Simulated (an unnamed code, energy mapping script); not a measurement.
# TiBr2 in the CdI2 structure: exchange couplings from total energies, part 3 of 3

Aim: the exchange couplings of TiBr2 in the CdI2 structure from the energies of a few collinear orders, and the ordering temperature that they give.

PBE with U = 0.6 eV on Ti d, ortho-atomic projectors; plane waves, U on orthogonalised atomic orbitals unless named otherwise, collinear spin, no spin–orbit coupling.

So far. Step 9 (Order 6: compensated +−, cell C of 6 atoms): The run ends antiferromagnetic, 50.19 meV a magnetic atom below the parallel order of its cell. Step 10 (Order 7: parallel, cell D of 9 atoms): The run ends ferromagnetic. For each magnetic atom its energy differs from the parallel run of the first cell by -0.05 meV, an error that one common reference would have brought in.

## Step 11: Uncompensated ++− start in cell D (9 atoms)

This order reverses 2.67 of the 6 neighbours at 3.85 Å, 0 of the 2 neighbours at 5.94 Å and 4 of the 6 neighbours at 6.68 Å, counted for an average magnetic atom.

Contents of input.yaml:

```yaml
crystal:
  lattice:
    - [-3.855126754, 0.0, 0.0]
    - [0.0, 0.0, -5.936630439]
    - [1.927563377, -10.015913112, 0.0]
  atoms:
    - { symbol: Ti, position: [0.333333333, 0.0, 0.666666667], spin: 1.0 }
    - { symbol: Ti, position: [0.666666667, 0.0, 0.333333333], spin: 1.0 }
    - { symbol: Ti, position: [0.0, 0.0, 0.0], spin: -1.0 }
    - { symbol: Br, position: [0.222222223, 0.746338035, 0.444444444] }
    - { symbol: Br, position: [0.555555556, 0.746338035, 0.111111111] }
    - { symbol: Br, position: [0.888888889, 0.746338035, 0.777777778] }
    - { symbol: Br, position: [0.777777777, 0.253661965, 0.555555556] }
    - { symbol: Br, position: [0.111111111, 0.253661965, 0.222222222] }
    - { symbol: Br, position: [0.444444444, 0.253661965, 0.888888889] }
magnetization:
  spin_polarized: true
kpoints:
  mp_grid: { grid: [7, 5, 7] }
hamiltonian:
  xc: pbe
  hubbard:
    sites:
      - { species: Ti, l: d, u_eff: 0.6 }
      - { site: 0, l: d, u_eff: 0.6, starting_ns: [{ spin: up, occupation_matrix: ti1_major }, { spin: down, occupation_matrix: ti1_minor }] }
      - { site: 1, l: d, u_eff: 0.6, starting_ns: [{ spin: up, occupation_matrix: ti1_major }, { spin: down, occupation_matrix: ti1_minor }] }
      - { site: 2, l: d, u_eff: 0.6, starting_ns: [{ spin: up, occupation_matrix: ti1_minor }, { spin: down, occupation_matrix: ti1_major }] }
    projectors: ortho-atomic
    occupation_matrices:
      ti1_major:
        matrix:
          - [0.166, 0.0, 0.0, 0.0, 0.0]
          - [0.0, 0.526, 0.0, 0.0, -0.368]
          - [0.0, 0.0, 0.526, -0.368, 0.0]
          - [0.0, 0.0, -0.368, 0.587, 0.0]
          - [0.0, -0.368, 0.0, 0.0, 0.587]
      ti1_minor:
        matrix:
          - [0.044, 0.0, 0.0, 0.0, 0.0]
          - [0.0, 0.112, 0.0, 0.0, 0.055]
          - [0.0, 0.0, 0.112, 0.055, 0.0]
          - [0.0, 0.0, 0.055, 0.082, 0.0]
          - [0.0, 0.055, 0.0, 0.0, 0.082]
scf:
  occupations: { method: fermi_dirac, width: 0.05 }
output:
  eigenvalues: true
```

On the command line:

```console
$ dft run input.yaml --threads 4 --pin off --max-ram 8192MiB --backend cpu --events-out ev --progress --plain --runs-dir out
```

Numbers of over 12 decimals in the logs are rounded to 6 here.

What it wrote:

```text
[...]
Crystal: 9 atoms, lattice volume = 229.229 Å³
Basis set: ecut = 420 eV, 4497 PW (Γ)
Bands: 50, of which v1, the nominal top of the filled ones, is band 39 counted from 1 (38 counted from 0)
Symmetry: 4 space group operations
[...]
k-points: 72 of 245
[...]
Starting moments: Σ|m| = 3 μB on 3 of 9 sites
[...]
k-point 0 ↑: bands = [... 35 lower, 4.6070, 6.6867, 6.7516, 6.9382, 7.4331, 7.8910, 8.1545, 8.4404, ... 7 higher]
  k-point 1 ↑: bands = [... 35 lower, 4.5897, 6.6812, 6.7623, 6.9525, 7.4249, 7.9075, 8.1430, 8.4401, ... 7 higher]
  k-point 2 ↑: bands = [... 35 lower, 4.5348, 6.6720, 6.7812, 6.9863, 7.4044, 7.9460, 8.1130, 8.4394, ... 7 higher]
  k-point 71 ↓: bands = [... 35 lower, 3.6642, 6.9907, 7.1442, 8.1590, 8.7794, 8.8188, 9.3108, 9.3463, ... 7 higher]
Occupation matrices written to <dir>
[key lines of the parts left out:]
SCF converged after 17 iterations
Magnetization: 1.9958 μB (39.9979 up, 38.0021 down)
Free energy (F): -24206.390451 eV
Fermi energy:    7.700532 eV
```

It took 38 s on 4 threads of Arm Neoverse V2, shared host; peak memory 1.6 GiB; 2.5 min of CPU time.

The run ends ferrimagnetic, 35.32 meV a magnetic atom below the parallel order of its cell (energies taken at zero occupation width, not the printed F).

## Step 12: Mapping onto a Heisenberg model

Each energy difference is a sum of couplings weighted by the pairs that the order reverses. A few near shells are fitted to the differences by least squares. Energies are those extrapolated to zero occupation width, not the free energies F.

Energies from the parallel order of the same cell:

```tsv
order	atoms	energy (meV a magnetic atom)	moments (μB)	moments kept as typed	opposed neighbours at 3.85, 5.94, 6.68 Å
parallel in cell A	6	0.00	1.57	yes	0, 0, 0
compensated +− in cell A	6	-50.18	1.48	yes	4, 0, 4
parallel in cell B	6	0.00	1.57	yes	0, 0, 0
compensated +− in cell B	6	0.49	1.57	yes	0, 2, 0
parallel in cell C	6	0.00	1.57	yes	0, 0, 0
compensated +− in cell C	6	-50.19	1.48	yes	4, 2, 4
parallel in cell D	9	0.00	1.57	yes	0, 0, 0
uncompensated ++− in cell D	9	-35.32	1.47 to 1.52	yes	2.67, 0, 4
```

Fitted to E = −Σ J e·e over ordered pairs of unit vectors (J > 0 favours parallel moments):

```tsv
pair	distance (Å)	neighbours	J (meV)
Ti–Ti	3.85	6	-5.63
Ti–Ti	5.94	2	0.0800
Ti–Ti	6.68	6	-0.658
```

These orders cannot tell some unfitted shells from fitted ones: the value at 3.85 Å holds J(3.85) − 2 J(7.71) and the value at 6.68 Å holds J(6.68) + 2 J(7.71); other unfitted shells add to the values wholly or in part.

Adding the shell at 7.08 Å gives -5.6, 0.028, -0.70 and 0.016 meV and a mean-field temperature of 97.9 K, an exact solve that tests nothing.

Limits of this fit: couplings between layers, chains or clusters are absent from the fit or under 2 % of the largest, so temperatures below mark short-range order; it ranks the two lowest orders otherwise than their energies do.

In mean field these couplings order at 101 K, and give a Curie–Weiss temperature of -291 K.

## Step 13: Monte Carlo

Mean field ignores fluctuations and overstates the ordering temperature, so the model is also sampled. The heat capacity peaks where order sets in.

Classical unit spins with these couplings on 12×6×6 copies of a cell that holds the lowest order (864 spins), heat-bath sweeps, cooled from random directions, 1196 sweeps to settle and 3588 measured at each temperature, averaged over 4 runs.

```tsv
T (K)	heat capacity (k_B a spin)
12.2	1.15
16.5	1.86
20.8	1.17
33.8	0.74
42.4	0.65
51.1	0.59
64.1	0.50
72.7	0.46
81.3	0.42
90.0	0.38
103	0.34
112	0.32
```

The smoothed heat capacity has a broad peak at 17 K. Uncoupled layers or chains point independently, so no order parameter of the whole is shown.

## Step 14: What came out

* lowest order tried: compensated +− in cell C
* largest fitted value (a combination of shells), Ti–Ti at 3.85 Å: -5.63 meV
* ordering temperature, mean field: 101 K
* heat-capacity peak, Monte Carlo: 17 K

In words: Of the orders tried, TiBr2 in the CdI2 structure prefers the order “compensated +− in cell C” under PBE+U (0.6 eV), with 4 of 6 neighbours at 3.85 Å, 2 of 2 neighbours at 5.94 Å and 4 of 6 neighbours at 6.68 Å opposed. The next opposed order lies only 0.01 meV higher, so the two are not resolved. The model's best pattern is not among the orders that were run. The largest fitted value is -5.6 meV, at 3.85 Å. It is a combination of shells that these orders cannot split, so neither its size nor its sign can be laid on that pair alone. The orders also reverse pairs at 7.08 and 7.71 Å, which are not fitted, so the fitted values hold their part too. With 4 differences for 3 couplings the fit misses by 0.17 meV at most, a small part of the spread. In the fitted orders moments change by up to 6.2 % against the parallel run of the same cell, so the mapping is rough. The fitted couplings above 2 % of the largest link the moments within layers only, where isotropic couplings give no order above 0 K. The peak at 17 K marks where short-range order sets in on this finite lattice; real ordering needs anisotropy or weaker couplings in the other directions. The Curie–Weiss temperature is 17 times the peak temperature in size, a mark of frustration. The cell was built from a prototype and relaxed; a distortion that needs a larger cell, or another structure that the compound may prefer, is not captured.

1 further run of the session is left out of this account and of its counts and ranges: runs hit by known faults of a program or its files, repeats, responses too ill-conditioned to give a U, cells squeezed past sense, harmless faults, or fits whose shells could not be counted again from the structure.

[Logs and program files are shortened in this print: banners, set-up blocks, solver, clock and traceback lines can be left out without a mark of their own.]

[Logs are printed without paths, hosts, clocks, repeated set-up lines and the standing remarks that a program may print on its own settings, such as how far it seeks lower states.]

[Hosts, paths, dates, database ids (printed as entryN), source tags and the programs' standing remarks are cut or masked in the printed files.]

[Where a cell is said to come from a database of computed structures, the database is the Materials Project.]
